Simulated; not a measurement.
# Simulated STM of Mo2NOS MXene, 2 layers, AA, part 2 of 3

Aim: Tersoff-Hamann images and vacuum spectra of Mo2NOS MXene, 2 layers, AA.

Plane-wave DFT, LDA, built-in PAW (the session's first sound run).

So far. Step 2 (Relaxing the slab): The lattice constant a goes from 2.953 to 2.920 Å.

### 3. Images and spectra

This step: plane-wave DFT, LDA, built-in PAW; Tersoff-Hamann images.

In the Tersoff-Hamann model the current follows the density of the states between the Fermi level and the bias, at the tip's place. That density is a faint tail, so the mesh is dense, empty bands are added and converged tightly, and narrow windows give the spectrum.

The cell differs from the one that the last finished run ended in (c 57.752 → 30.736 Å).

Contents of input.yaml:

```yaml
crystal:
  lattice:
    - [2.9197107173, 0.0, 0.0]
    - [-1.4598553586, 2.5285436529, 0.0]
    - [0.0, 0.0, 30.7360363923]
  atoms:
    - { symbol: S, position: [0.3333333333, 0.6666666667, 0.2765483451] }
    - { symbol: Mo, position: [0.6666666667, 0.3333333333, 0.329899126] }
    - { symbol: "N", position: [0.0, 0.0, 0.3762228649] }
    - { symbol: Mo, position: [0.3333333333, 0.6666666667, 0.4181615307] }
    - { symbol: O, position: [0.6666666667, 0.3333333333, 0.4555904273] }
    - { symbol: S, position: [0.3333333333, 0.6666666667, 0.5450293897] }
    - { symbol: Mo, position: [0.6666666667, 0.3333333333, 0.5984802661] }
    - { symbol: "N", position: [0.0, 0.0, 0.6447587269] }
    - { symbol: Mo, position: [0.3333333333, 0.6666666667, 0.6867635335] }
    - { symbol: O, position: [0.6666666667, 0.3333333333, 0.7234516549] }
kpoints:
  mp_grid: { grid: [24, 24, 1] }
hamiltonian:
  xc: lda
scf:
  occupations: { method: fermi_dirac, width: 0.05 }
  convergence: { dr2_threshold: 1.0e-09 }
  n_extra_bands: 18
efield:
  axis: 3
  dipole_correction: true
  ramp_position: 0.97
  ramp_width: 0.06
output:
  band_densities:
    - { e_range: [-1.2, 0] }
    - { e_range: [-2.0, 0] }
    - { e_range: [-2.8, 0] }
    - { e_range: [0, 1.2] }
    - { e_range: [0, 2.0] }
    - { e_range: [0, 2.8] }
    - { e_range: [-3.0, -2.8] }
    - { e_range: [-2.8, -2.6] }
    - { e_range: [-2.6, -2.4] }
    - { e_range: [-2.4, -2.2] }
    - { e_range: [-2.2, -2.0] }
    - { e_range: [-2.0, -1.8] }
    - { e_range: [-1.8, -1.6] }
    - { e_range: [-1.6, -1.4] }
    - { e_range: [-1.4, -1.2] }
    - { e_range: [-1.2, -1.0] }
    - { e_range: [-1.0, -0.8] }
    - { e_range: [-0.8, -0.6] }
    - { e_range: [-0.6, -0.4] }
    - { e_range: [-0.4, -0.2] }
    - { e_range: [-0.2, 0.0] }
    - { e_range: [0.0, 0.2] }
    - { e_range: [0.2, 0.4] }
    - { e_range: [0.4, 0.6] }
    - { e_range: [0.6, 0.8] }
    - { e_range: [0.8, 1.0] }
    - { e_range: [1.0, 1.2] }
    - { e_range: [1.2, 1.4] }
    - { e_range: [1.4, 1.6] }
    - { e_range: [1.6, 1.8] }
    - { e_range: [1.8, 2.0] }
    - { e_range: [2.0, 2.2] }
    - { e_range: [2.2, 2.4] }
    - { e_range: [2.4, 2.6] }
    - { e_range: [2.6, 2.8] }
    - { e_range: [2.8, 3.0] }
  band_residual_tolerance: 0.0001
  dos: { projected: true, e_range: [-5, 4] }
  write_potential: true
  write_density: true
  volumetric_format: npy
```

Started as:

```
$ dft run input.yaml --threads 4 --pin off --max-ram 6144MiB --backend cpu --events-out ev --progress --plain --runs-dir out
```

Numbers of over 12 decimals in the logs are rounded to 6 here.

The log of the run:

```text
[...]
Crystal: 10 atoms, lattice volume = 226.912 Å³
Basis set: ecut = 420 eV, 4399 PW (Γ)
Bands: 63, of which v1, the nominal top of the filled ones, is band 45 counted from 1 (44 counted from 0)
Symmetry: 6 space group operations
[...]
k-points: 61 of 576 (time reversal used)
[...]
SCF iter   1: F=—  HF=-22972.210962 eV  |F-HF|=—  |Δ(HF+E_count)|=         —  Δρ=2.07e-2  dr2=4.29e1  ethr=1.77e-3  p=-0.007 e·Å  D=-5.35e-3 V/Å  ΔV_dip=0.16 eV  dr2_dipole=2.40e1  V_vac-E_F(+/−)=6.16/6.00 eV  ⟨swp⟩=8.9  Hψ=21699  notcnv=0  defer=123
efield: sawtooth ramp at fractional position 0.9700 (set: `efield.ramp_position`, or a place that a band, a saddle search or an elastic batch's reference lends), width 0.0600; the density the first Hamiltonian is built on has a dipole p = -0.007 e·Å; the dipole correction subtracts the counter field D = -5.35e-3 V/Å, which shifts the + side's vacuum level by +0.16 eV against the − side's; the planar-averaged density in the ramp window peaks in size at 3.1e-5 e/Å³
[...]
SCF iter   2: F=—  HF=-22971.907919 eV  |F-HF|=—  |Δ(HF+E_count)|=   3.03e-1  Δρ=6.85e-3  dr2=2.26e0  ethr=1.77e-3  p=-0.070 e·Å  D=-5.61e-2 V/Å  ΔV_dip=1.72 eV  dr2_dipole=1.30e0  V_vac-E_F(+/−)=6.70/4.97 eV  ⟨swp⟩=2.0  Hψ=5016  notcnv=0  defer=382
[...]
SCF iter  10: F=-22971.884617 eV  HF=-22971.884617 eV  |F-HF|=3.71e-10  |Δ(HF+E_count)|=   4.53e-9  Δρ=3.90e-7  dr2=6.29e-10  ethr=1.11e-12  p=-0.051 e·Å  D=-4.08e-2 V/Å  ΔV_dip=1.25 eV  dr2_dipole=2.57e-10  V_vac-E_F(+/−)=6.52/5.27 eV  ⟨swp⟩=20.7  Hψ=19905  notcnv=0
SCF 1 converged in 10 iterations: F = -22971.884617 eV  dr2 = 6.29e-10
[...]
SCF converged after 10 iterations
Free energy (F): -22971.884617 eV
[...]
Internal energy: -22971.839605 eV  (E = F + TS)
E sigma→0 (E₀):  -22971.862111 eV
Entropy (-TS):   -0.045012 eV (-4.501 meV/atom)
Fermi energy:    5.440080 eV
Dipole field:    D = -0.040749 V/Å  (p = -0.051099 e·Å, saw-weighted, corrected)
Work function:   Φ+ = 6.5245 eV   Φ− = 5.2721 eV
Levels:          The Fermi level and band energies are counted from a zero that moves with the ramp; work functions are not
[...]
--- Band table (eV; the first three rows and the last of 61) ---
  k-point 0: bands = [... 41 lower, 3.8421, 4.5273, 4.5273, 4.5338, 4.5338, 5.2926, 5.2926, 5.3201, ... 14 higher]
  k-point 1: bands = [... 41 lower, 3.8809, 4.6308, 4.6524, 4.6723, 4.6902, 5.2647, 5.2887, 5.2929, ... 14 higher]
  k-point 2: bands = [... 41 lower, 3.8884, 4.7565, 4.8014, 4.8994, 4.9366, 5.2365, 5.2582, 5.3563, ... 14 higher]
  k-point 60: bands = [... 41 lower, 5.0199, 5.5812, 5.6493, 5.9134, 5.9722, 6.2242, 6.2452, 6.3205, ... 14 higher]
--- Band densities, each state counted as filled ---
  window                                       electrons  max residual (eV)  cut levels
  e_range: [-1.2, 0]                            6.500000             7.0e-6           0
  e_range: [-2, 0]                              9.413194             7.0e-6           0
  e_range: [-2.8, 0]                           12.104167             7.0e-6           0
  e_range: [0, 1.2]                             6.708333             4.9e-5           0
  e_range: [0, 2]                              12.034722             4.9e-5           0
  e_range: [0, 2.8]                            17.059028             4.9e-5           0
  e_range: [-3, -2.8]                           0.895833             3.9e-6           0
  e_range: [-2.8, -2.6]                         0.520833             3.7e-6           0
  e_range: [-2.6, -2.4]                         0.437500             3.8e-6           0
  e_range: [-2.4, -2.2]                         0.354167             3.5e-6           0
  e_range: [-2.2, -2]                           1.378472             3.9e-6           0
  e_range: [-2, -1.8]                           0.937500             3.7e-6           0
  e_range: [-1.8, -1.6]                         0.822917             3.6e-6           0
  e_range: [-1.6, -1.4]                         0.715278             2.8e-6           0
  e_range: [-1.4, -1.2]                         0.437500             2.8e-6           0
  e_range: [-1.2, -1]                           0.729167             3.3e-6           0
  e_range: [-1, -0.8]                           1.097222             3.8e-6           0
  e_range: [-0.8, -0.6]                         1.541667             3.8e-6           0
  e_range: [-0.6, -0.4]                         1.076389             3.6e-6           0
  e_range: [-0.4, -0.2]                         0.916667             3.8e-6           0
  e_range: [-0.2, 0]                            1.138889             7.0e-6           0
  e_range: [0, 0.2]                             1.173611             4.7e-5           0
  e_range: [0.2, 0.4]                           0.944444             4.9e-5           0
  e_range: [0.4, 0.6]                           1.000000             4.6e-5           0
  e_range: [0.6, 0.8]                           1.152778             3.4e-5           0
  e_range: [0.8, 1]                             1.291667             3.4e-5           0
  e_range: [1, 1.2]                             1.145833             3.4e-5           0
  e_range: [1.2, 1.4]                           1.187500             3.2e-5           0
  e_range: [1.4, 1.6]                           1.284722             3.5e-5           0
  e_range: [1.6, 1.8]                           1.583333             3.2e-5           0
  e_range: [1.8, 2]                             1.270833             3.3e-5           0
  e_range: [2, 2.2]                             1.416667             3.5e-5           0
  e_range: [2.2, 2.4]                           1.479167             2.4e-5           0
  e_range: [2.4, 2.6]                           0.631944             3.2e-5           0
  e_range: [2.6, 2.8]                           1.496528             3.2e-5           0
  e_range: [2.8, 3]                             1.600694             3.3e-5           0
```

Run time: 32 s. Hardware: 4 threads of Arm Neoverse V2, shared host; peak memory 1.3 GiB; 2.1 min of CPU time.

Numbers from this step:

| Quantity | Value |
| --- | --- |
| energy at zero smearing | -22971.8621 eV |
| work function, upper face | 6.525 eV |
| work function, lower face | 5.272 eV |
| dipole along the normal | -0.05110 e·Å |
| decay constant at -1.2 V | 1.465 Å⁻¹ |
| decay constant at -2 V | 1.483 Å⁻¹ |
| decay constant at -2.8 V | 1.490 Å⁻¹ |
| decay constant at +1.2 V | 1.319 Å⁻¹ |
| decay constant at +2 V | 1.326 Å⁻¹ |
| decay constant at +2.8 V | 1.202 Å⁻¹ |
| step between the vacuum levels | 1.252 eV |

Tip height over the top atom over a1 and a2. Constant current at the density 4.194e-05 e/Å^3, sample bias +2.8 V.

Ten even steps from '_' (2.95 Å) to '@' (3.06 Å):
```
::::::::::--------------------::::::::::
::::::::::::::::::::::::::::::::::::::::
::::::::::::............::::::::::::::::
--::::::........__........::::::--------
----::::..____________..::::------====--
==--::....__________....::--======++====
==--::....________....::--==++++****++++
==--::..__________..::--==++****##****++
++--::....____....::--++**############**
++--::....__....::--++**##%%%%%%%%%%##**
++--::........::--++**##%%@@@@@@@@%%##**
==--::::..::::--==**##%%@@@@@@@@@@%%##**
==--::::::::--==++##%%@@@@@@@@@@@@%%##++
==--::::::--==++**##%%@@@@@@@@@@%%##**++
--::::::::--==++**##%%@@@@@@@@%%##**++==
--::::::----==**####%%@@@@@@%%####**==--
::::::::--==++****##%%%%%%%%##****++==--
::::::::--====++**##########**++====--::
::::::::----==++++********++++==----::::
..::::::----======++++++======----::::::
```
Columns: a1 from 0 to 0.95; rows upwards: a2 from 0 to 0.95.

Tip height over the top atom over a1 and a2. Constant current at the density 1.114e-06 e/Å^3, sample bias +2.8 V.

Ten even steps from '_' (4.493 Å) to '@' (4.513 Å):
```
............::::::::::::::::............
........................................
..........________________..............
........__________________........::::::
::....____________________....::::::::::
::::..__________________..::::--======--
--::..________________..::--====++++====
--::..______________..::--==++++++++++==
==::..____________..::==++++********++++
==::..__________..::==++**##%%%%%%##**++
==::..________..::==++**%%%%@@@@%%%%**++
--::..______..::--++**%%@@@@@@@@@@%%**++
--::........::--==++##%%@@@@@@@@%%##++==
::..........::==++**%%@@@@@@@@@@%%**++==
::........::--==++**%%@@@@@@@@%%**++==--
..........::==++++**%%%%@@%%%%**++++==::
........::::==++++**##%%%%##**++++==::::
........::::====++++******++++====::::..
........::::--====++++++++====--::::....
..........::::----======----::::........
```
Columns: a1 from 0 to 0.95; rows upwards: a2 from 0 to 0.95.

Tip height over the top atom over a1 and a2. Constant current at the density 1.306e-07 e/Å^3, sample bias -1.2 V.

Values in Å, 12 rows by 16 columns, each cell a mean:
```
4.499 4.499 4.498 4.496 4.495 4.494 4.493 4.492 4.493 4.493 4.494 4.495 4.497 4.498 4.499 4.500
4.499 4.497 4.495 4.492 4.489 4.487 4.486 4.485 4.486 4.488 4.491 4.493 4.497 4.499 4.500 4.500
4.498 4.495 4.491 4.487 4.483 4.481 4.480 4.481 4.483 4.486 4.491 4.495 4.499 4.501 4.502 4.501
4.499 4.494 4.488 4.483 4.479 4.478 4.478 4.480 4.485 4.490 4.496 4.500 4.504 4.506 4.505 4.503
4.499 4.493 4.487 4.482 4.479 4.479 4.481 4.484 4.491 4.497 4.503 4.507 4.510 4.511 4.509 4.505
4.499 4.492 4.487 4.483 4.481 4.483 4.487 4.491 4.499 4.505 4.510 4.515 4.516 4.515 4.511 4.506
4.499 4.493 4.489 4.487 4.487 4.490 4.495 4.501 4.508 4.514 4.519 4.521 4.521 4.517 4.512 4.506
4.499 4.495 4.492 4.491 4.493 4.497 4.502 4.508 4.515 4.520 4.523 4.524 4.521 4.517 4.511 4.505
4.499 4.496 4.495 4.496 4.498 4.502 4.507 4.513 4.518 4.522 4.523 4.522 4.518 4.514 4.509 4.503
4.499 4.498 4.498 4.500 4.502 4.506 4.510 4.513 4.516 4.517 4.517 4.516 4.512 4.509 4.505 4.502
4.499 4.499 4.500 4.501 4.503 4.505 4.507 4.509 4.510 4.510 4.509 4.508 4.506 4.504 4.502 4.500
4.500 4.500 4.499 4.500 4.500 4.501 4.501 4.502 4.502 4.502 4.502 4.501 4.500 4.500 4.500 4.500
```
Columns: a1 from 0 to 0.95; rows upwards: a2 from 0 to 0.95.

Tip height over the top atom over a1 and a2. Constant current at the density 1.583e-07 e/Å^3, sample bias -2 V.

Values in Å, 12 rows by 16 columns, each cell a mean:
```
4.500 4.499 4.498 4.496 4.494 4.493 4.492 4.492 4.492 4.493 4.494 4.495 4.497 4.498 4.500 4.500
4.500 4.497 4.494 4.491 4.488 4.485 4.484 4.483 4.485 4.487 4.490 4.493 4.497 4.499 4.501 4.501
4.499 4.495 4.491 4.486 4.482 4.479 4.478 4.479 4.482 4.485 4.490 4.494 4.499 4.502 4.502 4.502
4.499 4.493 4.487 4.482 4.477 4.475 4.476 4.478 4.484 4.489 4.495 4.500 4.505 4.506 4.506 4.504
4.499 4.492 4.485 4.480 4.477 4.477 4.479 4.483 4.490 4.497 4.503 4.508 4.511 4.511 4.510 4.506
4.499 4.492 4.485 4.482 4.480 4.481 4.485 4.490 4.499 4.506 4.511 4.515 4.517 4.516 4.512 4.507
4.499 4.493 4.488 4.486 4.486 4.489 4.494 4.501 4.509 4.515 4.520 4.522 4.522 4.518 4.513 4.507
4.499 4.494 4.491 4.491 4.493 4.497 4.503 4.509 4.516 4.521 4.524 4.525 4.522 4.518 4.512 4.506
4.499 4.496 4.495 4.496 4.499 4.503 4.508 4.513 4.519 4.523 4.524 4.523 4.519 4.514 4.509 4.504
4.500 4.498 4.499 4.500 4.503 4.506 4.510 4.514 4.517 4.518 4.518 4.516 4.513 4.509 4.505 4.502
4.500 4.500 4.500 4.501 4.503 4.506 4.508 4.509 4.511 4.511 4.510 4.509 4.507 4.504 4.502 4.501
4.500 4.500 4.500 4.500 4.500 4.501 4.502 4.502 4.502 4.502 4.502 4.501 4.501 4.501 4.500 4.500
```
Columns: a1 from 0 to 0.95; rows upwards: a2 from 0 to 0.95.

Density over a1 and a2. Constant height 4.5 Å over the top atom, sample bias +2.8 V.

Ten even steps from '_' (1.10 × 1e-6 e/Å³) to '@' (1.15 × 1e-6 e/Å³):
```
............::::::::::::::::............
........................................
........................................
::......__________________......::::::::
::......________________......::::::::::
::::....______________....::::----------
--::....____________....::----========--
--::....__________....::--==++++++++++==
--::....________....::--==++********++==
--::....______....::--==**####%%####**==
--::....____....::--==**##%%%%%%%%##**==
--::....__....::--==**##%%@@@@@@%%##**==
--::........::--==++##%%@@@@@@@@%%##++==
::..........::--++**##%%@@@@@@%%##**++--
::........::--==++**%%%%@@@@%%%%**++==--
::......::::--==++**##%%%%%%##**++==--::
........::::--==++**########**++==--::::
........::::--==++++******++++==--::::..
........::::----============----::::....
........::::::--------------::::::......
```
Columns: a1 from 0 to 0.95; rows upwards: a2 from 0 to 0.95.

Local density of states 4 A over the top atom against energy, zero at the Fermi level; values in e/(Å³ eV):

```
energy (eV)  mean over the cell  over O (atom 10)  over Mo (atom 9)  over N (atom 8)
      -2.90              5.0e-8            6.1e-8            4.2e-8           4.7e-8
      -2.70              6.4e-8            7.6e-8            5.5e-8           6.2e-8
      -2.30              1.5e-8            1.7e-8            1.2e-8           1.4e-8
      -2.10              5.6e-8            6.8e-8            4.4e-8           5.6e-8
      -1.70              1.8e-7            2.1e-7            1.5e-7           1.8e-7
      -1.50              2.2e-7            2.4e-7            1.9e-7           2.2e-7
      -1.10              9.0e-8            1.3e-7            3.3e-8           1.1e-7
      -0.90              2.4e-7            2.9e-7            1.8e-7           2.4e-7
      -0.50              5.8e-7            6.1e-7            5.6e-7           5.7e-7
      -0.30              6.1e-7            6.6e-7            5.8e-7           6.0e-7
      -0.10              7.2e-7            8.0e-7            6.7e-7           6.9e-7
       0.30              2.5e-7            3.3e-7            2.1e-7           2.2e-7
       0.50              1.2e-6            1.3e-6            1.2e-6           1.2e-6
       0.90              1.1e-6            1.2e-6            1.0e-6           1.0e-6
       1.10              9.0e-7            1.0e-6            8.4e-7           8.4e-7
       1.50              3.0e-7            3.6e-7            2.8e-7           2.7e-7
       1.70              2.4e-7            2.8e-7            2.2e-7           2.2e-7
       2.10              9.0e-7            9.3e-7            8.6e-7           9.1e-7
       2.30              4.8e-6            4.9e-6            4.8e-6           4.9e-6
       2.70              4.0e-6            4.0e-6            4.0e-6           4.0e-6
       2.90              3.0e-6            3.1e-6            2.9e-6           3.0e-6
```

States from 0 to 2.8 eV. Table of planar mean of the window's density by height over the top atom:

```
height over the top atom (Å)  planar mean of the window's density (e/Å³)
                        1.50                                     0.00179
                        1.75                                      9.4e-4
                        2.00                                      5.0e-4
                        2.25                                      2.7e-4
                        2.50                                      1.4e-4
                        2.75                                      7.8e-5
                        3.00                                      4.2e-5
                        3.25                                      2.3e-5
                        3.50                                      1.2e-5
                        3.75                                      6.7e-6
                        4.00                                      3.7e-6
                        4.25                                      2.0e-6
                        4.50                                      1.1e-6
                        4.75                                      6.2e-7
                        5.00                                      3.4e-7
                        5.25                                      1.9e-7
                        5.50                                      1.1e-7
                        5.75                                      6.1e-8
                        6.00                                      3.4e-8
                        6.25                                      1.9e-8
                        6.50                                      1.1e-8
                        6.75                                      6.4e-9
```

Projected DOS per atom over height of the atomic layer and energy from the Fermi level. Layers: S Mo N Mo O S Mo N Mo O from below.

Ten even steps from '_' (0.03 states/eV) to '@' (2.08 states/eV), each cell a mean:
```
..--::++....--::==..
..::....__..::__..__
::**..::__--**..::__
----__::__::--__..__
::@@__--__..@@__::__
__++__@@____++__%%__
__==__##____==..##__
__==..**____==..**__
__--..++____--..++__
__==..++____==..==__
__--__==____--__==__
..==..**....==..##..
__::__--____..__::__
..::__..__..--__..__
====......====....__
--::______::..______
--::______==::______
==..______--..______
==....__::==::..__::
::::..__--......__::
::--::..%%==++--..@@
----....++......::**
```
Columns: height of the atomic layer (Å) from 8.5 to 22.2 (not evenly spaced); rows upwards: energy from the Fermi level (eV) from -4.97 to 3.92.

Band density in the ca plane at fractional y = 0.333, with atoms of Mo and O within 0.2 Å of it.

Values in Å⁻³, 5 rows by 16 columns, each cell a mean:
```
0.00 0.00 0.00 0.00 0.00 0.01 0.07 0.18 0.04 0.04 0.04 0.07 0.01 0.01 0.04 0.18
0.00 0.00 0.00 0.00 0.00 0.00 0.12 0.23 0.08 0.01 0.06 0.30 0.02 0.00 0.06 0.24
0.00 0.00 0.00 0.00 0.00 0.01 0.07 0.18 0.04 0.04 0.04 0.07 0.01 0.01 0.04 0.18
0.00 0.00 0.00 0.00 0.00 0.02 0.03 0.06 0.03 0.05 0.13 0.02 0.00 0.02 0.03 0.05
0.00 0.00 0.00 0.00 0.00 0.02 0.03 0.05 0.03 0.05 0.13 0.02 0.00 0.02 0.03 0.05
```
Columns run along c (16.0 Å, from fractional 0.09 to 0.61 of the cell), rows up along a (2.9 Å). Atoms in or near the plane, at fractional coordinates: Mo at (0.33, 0.67), O at (0.46, 0.67), Mo at (0.60, 0.67).

(Continued in part 3 of 3.)

[Logs are printed without paths, hosts, clocks, repeated set-up lines and the standing remarks that a program may print on its own settings, such as how far it seeks lower states.]

[Hosts, paths, dates, database ids (printed as entryN), source tags and the programs' standing remarks are cut or masked in the printed files.]
